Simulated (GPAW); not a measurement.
**Work function of NbGe2N4 monolayer at several levels**

Aim: the work function of both faces of NbGe2N4 monolayer, and its spread over functionals and bases.

Program: GPAW 26.7.0. Level of theory: GPAW, PAW setups; layer in a repeated cell with vacuum, relaxation of atoms and in-plane cell, in the first sound run; inputs show where later runs differ. Results are calculated unless marked as measured.

## (1) Set-up

The cell holds 7 atoms: 4 N, 2 Ge and 1 Nb. Cell: a = 3.020 Å, b = 3.020 Å, c = 25.426 Å, α = 90.0°, β = 90.0°, γ = 120.0°. Vacuum lies along c.

## (2) Relaxing the atoms

The atoms are relaxed first, since the surface dipole, and with it the work function, follows the positions of the outer layers.

The input, run.py:

```python
import json
import numpy as np
from ase import Atoms
from ase.filters import FrechetCellFilter
from ase.optimize import BFGS
from gpaw import GPAW, PW

slab = Atoms(
    ['N', 'Ge', 'N', 'Nb', 'N', 'Ge', 'N'],
    positions=[
        [0.00000, 0.00000, 9.00000],
        [-0.00000, 1.74360, 9.58776],
        [-0.00000, 1.74360, 11.42776],
        [0.00000, 0.00000, 12.71284],
        [-0.00000, 1.74360, 13.99792],
        [-0.00000, 1.74360, 15.83792],
        [0.00000, 0.00000, 16.42568]],
    cell=[[3.02, 0.0, 0.0], [-1.51, 2.6154, 0.0], [0.0, 0.0, 25.4257]],
    pbc=[True, True, True],
    magmoms=[0.0, 0.0, 0.0, 1.0, 0.0, 0.0, 0.0])

slab.calc = GPAW(mode=PW(600), xc='PBE', kpts={'size': (12, 12, 1), 'gamma': True},
                 occupations={'name': 'fermi-dirac', 'width': 0.05}, nbands='200%',
                 convergence={'density': 1e-05}, maxiter=200,
                 symmetry={'tolerance': 1e-3}, txt='slab.txt')
result = {}
# The in-plane cell is free; stress needs a cell that repeats along all three vectors
path = []
opt = BFGS(FrechetCellFilter(slab, mask=[1, 1, 0, 0, 0, 1]), maxstep=0.2)
opt.attach(lambda: path.append((slab.get_potential_energy(), slab.positions.tolist(), slab.get_forces().tolist())))
result['relaxed'] = bool(opt.run(fmax=0.02, steps=45))
result['path'] = path
result['cell'] = slab.cell.tolist()
print('in-plane lattice', slab.cell.cellpar().round(4)[[0, 1, 5]])
energy = slab.get_potential_energy()
fermi = slab.calc.get_fermi_level()
v = slab.calc.get_electrostatic_potential().mean((0, 1)) - fermi
n = slab.calc.get_pseudo_density().mean((0, 1))
L = slab.cell[2, 2]
z = np.arange(len(v)) * L / len(v)
low, high = slab.positions[:, 2].min(), slab.positions[:, 2].max()
below, above = np.interp([low - 6.8, high + 6.8], z, v)
slopes = [np.interp(x, z, np.gradient(v, z)) for x in (low - 6.8, high + 6.8)]
eps = np.array([[slab.calc.get_eigenvalues(k, s) for k in range(len(slab.calc.get_ibz_k_points()))]
                for s in range(slab.calc.get_number_of_spins())]) - fermi
top, bottom = eps[eps < 0].max(), eps[eps > 0].min()
dipole = slab.get_dipole_moment()[2]
print(f'energy {energy:.4f} eV, Fermi level {fermi:.4f} eV, dipole {dipole:.5f} e A')
print(f'potential 6.8 A off the faces, from the Fermi level: lower {below:.4f} eV, upper {above:.4f} eV')
print(f'slope of the potential there: lower {slopes[0]:.5f}, upper {slopes[1]:.5f} eV/A')
print(f'nearest levels on the mesh: {top:.4f} and {bottom:.4f} eV')
print('magnetic moment', round(slab.get_magnetic_moment(), 3))
result.update(energy=energy, fermi=fermi, dipole=dipole, below=below, above=above, slopes=slopes, edges=[top, bottom],
              z=z.tolist(), v=v.tolist(), n=n.tolist(), positions=slab.positions.tolist(),
              forces=slab.get_forces(apply_constraint=False).tolist(), moments=slab.get_magnetic_moments().tolist())
json.dump(result, open('result.json', 'w'))
```

The run is started by

```console
OMP_NUM_THREADS=1 OPENBLAS_NUM_THREADS=1 python run.py
```

Log:

```text
Step          Energy          fmax
BFGS:    0      -54.267563        2.040508
BFGS:    1      -54.379093        0.870625
BFGS:    2      -54.449492        0.324452
BFGS:    3      -54.463913        0.216401
BFGS:    4      -54.471992        0.148225
BFGS:    5      -54.479838        0.129189
BFGS:    6      -54.490247        0.123926
BFGS:    7      -54.496120        0.053079
BFGS:    8      -54.497627        0.017258
in-plane lattice [  3.0431   3.0431 120.    ]
energy -54.4896 eV, Fermi level 0.1564 eV, dipole 0.00118 e A
potential 6.8 A off the faces, from the Fermi level: lower 5.6903 eV, upper 5.6919 eV
slope of the potential there: lower -0.00081, upper 0.00010 eV/A
nearest levels on the mesh: -0.0621 and 0.0180 eV
magnetic moment 0.735
```

Wall time 34 min (1 thread of Arm Neoverse V1, shared host); peak memory 1.1 GiB.

This step gave:

| Item | Value |
| --- | --- |
| dipole along the normal | 0.001182 e·Å |
| levels nearest the Fermi level on the mesh | -0.06206, 0.01798 eV from the Fermi level |
| site moments | 0.002883, 0.005351, -0.001679, 0.4671, -0.001679, 0.005351, 0.002883 μB |
| sum of the site moments | 0.4803 μB |

The electrostatic potential energy of an electron (without an applied field's), less the Fermi level, planar mean oscillates, so the rows of the table below give means over windows of 1.15 Å about each position, cut where the curve ends. Its maxima inside the range that stand out by 2 % of the span (Å: eV): 10.8: 0.764, 11.9: -7.96, 13.5: -7.96, 14.7: 0.766. Its minima: 9.5: -22.5, 11.5: -11.6, 12.7: -25.2, 13.9: -11.6, 15.9: -22.5.

Table of electrostatic potential energy of an electron (without an applied field's), less the Fermi level, planar mean by z; means over each step:

```
z (Å)  electrostatic potential energy of an electron (without an applied field's), less the Fermi level, planar mean (eV)
 0.57                                                                                                                5.69
 1.72                                                                                                                5.69
 2.88                                                                                                                5.69
 4.02                                                                                                                5.69
 5.17                                                                                                                5.69
 6.33                                                                                                                5.67
 7.47                                                                                                                5.26
 8.62                                                                                                               -7.32
 9.77                                                                                                               -16.0
10.92                                                                                                               -2.80
12.07                                                                                                               -13.7
13.22                                                                                                               -15.2
14.37                                                                                                               -3.78
15.52                                                                                                               -14.0
16.67                                                                                                               -9.94
17.82                                                                                                                5.04
18.97                                                                                                                5.67
20.12                                                                                                                5.69
21.27                                                                                                                5.69
22.42                                                                                                                5.69
23.57                                                                                                                5.69
24.72                                                                                                                5.69
```

Pseudo valence density, planar mean against z:

z (Å), pseudo valence density, planar mean (e/Å³) and a bar:
```
      6.0       0.00 
      6.5       0.00 
      7.0       0.00 
      7.5       0.02 
      8.0       0.09 ##
      8.5       0.43 ##########
      9.0       0.84 ####################
      9.5       0.31 #######
     10.0       0.30 #######
     10.5       0.22 #####
     11.0       0.39 #########
     11.5       0.71 #################
     12.0       0.65 ################
     12.5       1.25 ##############################
     13.0       1.11 ###########################
     13.5       0.67 ################
     14.0       0.68 ################
     14.5       0.34 ########
     15.0       0.22 #####
     15.5       0.28 #######
     16.0       0.44 ###########
     16.5       0.80 ###################
     17.0       0.35 ########
     17.5       0.07 ##
     18.0       0.01 
     18.5       0.00 
     19.0       0.00 
     19.5       0.00
```

Site moment by atom:

```
atom  site moment (μB)
  N1             0.003
 Ge2             0.005
  N3            -0.002
 Nb4             0.467
  N5            -0.002
 Ge6             0.005
  N7             0.003
```

The relaxation lowered the energy of the cell by 0.230 eV (energies extrapolated to zero smearing; the optimiser's log prints free energies). The largest force left on a free atom is 0.017 eV/Å.

## (3) The slab's potential

The work function is the vacuum plateau of the electrostatic potential less the Fermi level; a dipole layer lets the two faces have plateaus of their own.

This step: GPAW, PAW setups; slab in vacuum (GPAW 26.7.0).

The cell differs from the one that the last finished run ended in (c 25.426 → 25.515 Å).

The input, run.py:

```python
import json
import numpy as np
from ase import Atoms
from gpaw import GPAW, PW

slab = Atoms(
    ['N', 'Ge', 'N', 'Nb', 'N', 'Ge', 'N'],
    positions=[
        [-0.00000, -0.00000, 9.00000],
        [0.00000, 1.75696, 9.64354],
        [0.00000, 1.75696, 11.53333],
        [0.00000, 0.00000, 12.75732],
        [0.00000, 1.75696, 13.98132],
        [0.00000, 1.75696, 15.87110],
        [-0.00000, -0.00000, 16.51465]],
    cell=[[3.04315, 0.0, 0.0], [-1.52157, 2.63544, 0.0], [0.0, 0.0, 25.5146]],
    pbc=[True, True, False],
    magmoms=[0.0, 0.0, 0.0, 1.0, 0.0, 0.0, 0.0])

slab.calc = GPAW(mode=PW(500), xc='PBE', kpts={'size': (12, 12, 1), 'gamma': True},
                 occupations={'name': 'fermi-dirac', 'width': 0.05}, nbands='200%',
                 convergence={'density': 1e-05}, maxiter=200,
                 poissonsolver={'dipolelayer': 'xy'},
                 symmetry={'tolerance': 1e-3}, txt='slab.txt')
result = {}
energy = slab.get_potential_energy()
fermi = slab.calc.get_fermi_level()
v = slab.calc.get_electrostatic_potential().mean((0, 1)) - fermi
n = slab.calc.get_pseudo_density().mean((0, 1))
L = slab.cell[2, 2]
z = np.arange(len(v)) * L / len(v)
low, high = slab.positions[:, 2].min(), slab.positions[:, 2].max()
below, above = np.interp([low - 6.8, high + 6.8], z, v)
slopes = [np.interp(x, z, np.gradient(v, z)) for x in (low - 6.8, high + 6.8)]
eps = np.array([[slab.calc.get_eigenvalues(k, s) for k in range(len(slab.calc.get_ibz_k_points()))]
                for s in range(slab.calc.get_number_of_spins())]) - fermi
top, bottom = eps[eps < 0].max(), eps[eps > 0].min()
dipole = slab.get_dipole_moment()[2]
print(f'energy {energy:.4f} eV, Fermi level {fermi:.4f} eV, dipole {dipole:.5f} e A')
print(f'potential 6.8 A off the faces, from the Fermi level: lower {below:.4f} eV, upper {above:.4f} eV')
print(f'slope of the potential there: lower {slopes[0]:.5f}, upper {slopes[1]:.5f} eV/A')
print(f'nearest levels on the mesh: {top:.4f} and {bottom:.4f} eV')
print('magnetic moment', round(slab.get_magnetic_moment(), 3))
result.update(energy=energy, fermi=fermi, dipole=dipole, below=below, above=above, slopes=slopes, edges=[top, bottom],
              z=z.tolist(), v=v.tolist(), n=n.tolist(), positions=slab.positions.tolist(),
              forces=slab.get_forces(apply_constraint=False).tolist(), moments=slab.get_magnetic_moments().tolist())
json.dump(result, open('result.json', 'w'))
```

Log:

```text
energy -52.8305 eV, Fermi level 0.1585 eV, dipole 0.00252 e A
potential 6.8 A off the faces, from the Fermi level: lower 5.6795 eV, upper 5.6591 eV
slope of the potential there: lower -0.00085, upper 0.00085 eV/A
nearest levels on the mesh: -0.0540 and 0.0178 eV
magnetic moment 0.733
```

It took 2.9 min on 1 thread; peak memory 0.38 GiB.

Numbers from this step:

| Property | Result |
| --- | --- |
| dipole along the normal | 0.002515 e·Å |
| levels nearest the Fermi level on the mesh | -0.05396, 0.01778 eV from the Fermi level |
| upper work function | 5.659 eV |
| lower work function | 5.679 eV |
| site moments | 0.002842, 0.005394, -0.001584, 0.4657, -0.001584, 0.005394, 0.002842 μB |
| sum of the site moments | 0.4790 μB |

The electrostatic potential energy of an electron (without an applied field's), less the Fermi level, planar mean oscillates, so the rows of the table below give means over windows of 1.04 Å about each position, cut where the curve ends. Its maxima inside the range that stand out by 2 % of the span (Å: eV): 10.9: 0.747, 11.9: -7.90, 13.6: -7.90, 14.6: 0.738. Its minima: 9.5: -22.4, 11.5: -11.7, 12.8: -25.2, 14.0: -11.7, 16.0: -22.5.

Table of electrostatic potential energy of an electron (without an applied field's), less the Fermi level, planar mean by z; means over each step:

| z (Å) | electrostatic potential energy of an electron (without an applied field's), less the Fermi level, planar mean (eV) |
| --- | --- |
| 0.52 | 5.68 |
| 1.56 | 5.68 |
| 2.60 | 5.68 |
| 3.64 | 5.68 |
| 4.68 | 5.68 |
| 5.72 | 5.67 |
| 6.76 | 5.64 |
| 7.80 | 4.68 |
| 8.84 | -11.1 |
| 9.88 | -15.4 |
| 10.92 | -1.99 |
| 11.96 | -11.5 |
| 13.00 | -18.8 |
| 14.04 | -7.03 |
| 15.08 | -4.47 |
| 16.12 | -20.0 |
| 17.16 | -0.471 |
| 18.20 | 5.45 |
| 19.24 | 5.65 |
| 20.28 | 5.65 |
| 21.32 | 5.66 |
| 22.36 | 5.66 |
| 23.40 | 5.66 |
| 24.44 | 5.66 |

The pseudo valence density, planar mean by z:

| z (Å) | pseudo valence density, planar mean (e/Å³) |
| --- | --- |
| 6.0 | 1.1e-4 |
| 6.5 | 5.5e-4 |
| 7.0 | 0.00268 |
| 7.5 | 0.0144 |
| 8.0 | 0.0789 |
| 8.5 | 0.380 |
| 9.0 | 0.813 |
| 9.5 | 0.395 |
| 10.0 | 0.297 |
| 10.5 | 0.219 |
| 11.0 | 0.359 |
| 11.5 | 0.693 |
| 12.0 | 0.665 |
| 12.5 | 1.16 |
| 13.0 | 1.19 |
| 13.5 | 0.663 |
| 14.0 | 0.700 |
| 14.5 | 0.371 |
| 15.0 | 0.218 |
| 15.5 | 0.306 |
| 16.0 | 0.373 |
| 16.5 | 0.819 |
| 17.0 | 0.396 |
| 17.5 | 0.0832 |
| 18.0 | 0.0150 |
| 18.5 | 0.00284 |
| 19.0 | 5.7e-4 |
| 19.5 | 1.1e-4 |

Force by atom:

| atom | x (eV/Å) | y (eV/Å) | z (eV/Å) | size |
| --- | --- | --- | --- | --- |
| N1 | 0.0000 | 0.0000 | -0.0068 | 0.0068 |
| Ge2 | 0.0000 | 0.0000 | 0.0536 | 0.0536 |
| N3 | 0.0000 | 0.0000 | -0.0355 | 0.0355 |
| Nb4 | 0.0000 | 0.0000 | 0.0000 | 0.0000 |
| N5 | 0.0000 | 0.0000 | 0.0355 | 0.0355 |
| Ge6 | 0.0000 | 0.0000 | -0.0536 | 0.0536 |
| N7 | 0.0000 | 0.0000 | 0.0068 | 0.0068 |

The potential is flat to 8.5e-4 eV/Å where it is read, so the vacuum is wide enough.

## (4) Self-consistent run: xc = "LDA"

The same geometry under LDA, to see how far the functional moves the levels against the vacuum.

run.py, as its differences from that of step 3:

```diff
@@ -19,3 +19,3 @@
 
-slab.calc = GPAW(mode=PW(500), xc='PBE', kpts={'size': (12, 12, 1), 'gamma': True},
+slab.calc = GPAW(mode=PW(500), xc='LDA', kpts={'size': (12, 12, 1), 'gamma': True},
                  occupations={'name': 'fermi-dirac', 'width': 0.05}, nbands='200%',
```

Log:

```text
energy -59.1248 eV, Fermi level -0.4195 eV, dipole 0.00254 e A
potential 6.8 A off the faces, from the Fermi level: lower 6.2716 eV, upper 6.2512 eV
slope of the potential there: lower -0.00087, upper 0.00087 eV/A
nearest levels on the mesh: -0.0052 and 0.0186 eV
magnetic moment 0.166
```

Elapsed: 3.2 min, on 1 thread; peak memory 0.37 GiB.

Numbers from this step:

- dipole along the normal: 0.002535 e·Å
- levels nearest the Fermi level on the mesh: -0.005213, 0.01855 eV from the Fermi level
- upper work function: 6.251 eV
- lower work function: 6.272 eV
- site moments: 7.94e-4, 0.001139, 3.76e-4, 0.1020, 3.76e-4, 0.001139, 7.94e-4 μB
- sum of the site moments: 0.1067 μB

The electrostatic potential energy of an electron (without an applied field's), less the Fermi level, planar mean oscillates, so the rows of the table below give means over windows of 1.04 Å about each position, cut where the curve ends. Its maxima inside the range that stand out by 2 % of the span (Å: eV): 10.9: 1.30, 11.9: -7.37, 13.6: -7.38, 14.6: 1.29. Its minima: 9.5: -21.9, 11.5: -11.2, 12.8: -24.7, 14.0: -11.2, 16.0: -21.9.

Electrostatic potential energy of an electron (without an applied field's), less the Fermi level, planar mean against z; means over each step:

```
z (Å)  electrostatic potential energy of an electron (without an applied field's), less the Fermi level, planar mean (eV)
 0.52                                                                                                                6.27
 1.56                                                                                                                6.27
 2.60                                                                                                                6.27
 3.64                                                                                                                6.27
 4.68                                                                                                                6.27
 5.72                                                                                                                6.26
 6.76                                                                                                                6.23
 7.80                                                                                                                5.26
 8.84                                                                                                               -10.5
 9.88                                                                                                               -14.8
10.92                                                                                                               -1.43
11.96                                                                                                               -10.9
13.00                                                                                                               -18.2
14.04                                                                                                               -6.52
15.08                                                                                                               -3.85
16.12                                                                                                               -19.4
17.16                                                                                                              0.0748
18.20                                                                                                                6.04
19.24                                                                                                                6.24
20.28                                                                                                                6.25
21.32                                                                                                                6.25
22.36                                                                                                                6.25
23.40                                                                                                                6.25
24.44                                                                                                                6.25
```

The pseudo valence density, planar mean oscillates, so the rows of the table below give means over windows of 1 Å about each position, cut where the curve ends. Its maxima inside the range that stand out by 2 % of the span (Å: e/Å³): 9.1: 0.846, 10.0: 0.310, 11.7: 0.726, 12.9: 1.44, 13.8: 0.726, 15.5: 0.310, 16.4: 0.846. Its minima: 9.6: 0.178, 10.6: 0.212, 12.1: 0.653, 13.4: 0.653, 14.9: 0.212, 15.9: 0.178.

The pseudo valence density, planar mean by z; means over each step:

| z (Å) | pseudo valence density, planar mean (e/Å³) |
| --- | --- |
| 5 | 7.5e-6 |
| 6 | 1.6e-4 |
| 7 | 0.00435 |
| 8 | 0.118 |
| 9 | 0.665 |
| 10 | 0.260 |
| 11 | 0.401 |
| 12 | 0.764 |
| 13 | 1.09 |
| 14 | 0.623 |
| 15 | 0.268 |
| 16 | 0.464 |
| 17 | 0.425 |
| 18 | 0.0249 |
| 19 | 8.5e-4 |
| 20 | 3.3e-5 |

Site moment by atom:

```
atom  site moment (μB)
  N1             0.001
 Ge2             0.001
  N3             0.000
 Nb4             0.102
  N5             0.000
 Ge6             0.001
  N7             0.001
```

Force by atom:

| atom | x (eV/Å) | y (eV/Å) | z (eV/Å) | size |
| --- | --- | --- | --- | --- |
| N1 | 0.000 | 0.000 | 0.521 | 0.521 |
| Ge2 | 0.000 | 0.000 | 0.038 | 0.038 |
| N3 | 0.000 | 0.000 | 0.213 | 0.213 |
| Nb4 | 0.000 | 0.000 | 0.000 | 0.000 |
| N5 | 0.000 | 0.000 | -0.213 | 0.213 |
| Ge6 | 0.000 | 0.000 | -0.038 | 0.038 |
| N7 | 0.000 | 0.000 | -0.521 | 0.521 |

The upper face's work function is 6.251 eV, against 5.659 eV in the first plane-wave PBE run at this geometry.

(Continued in part 2 of 3.)

[Logs are printed without paths, hosts, clocks, repeated set-up lines and the standing remarks that a program may print on its own settings, such as how far it seeks lower states.]

[Hosts, paths, dates, database ids (printed as entryN), source tags and the programs' standing remarks are cut or masked in the printed files.]
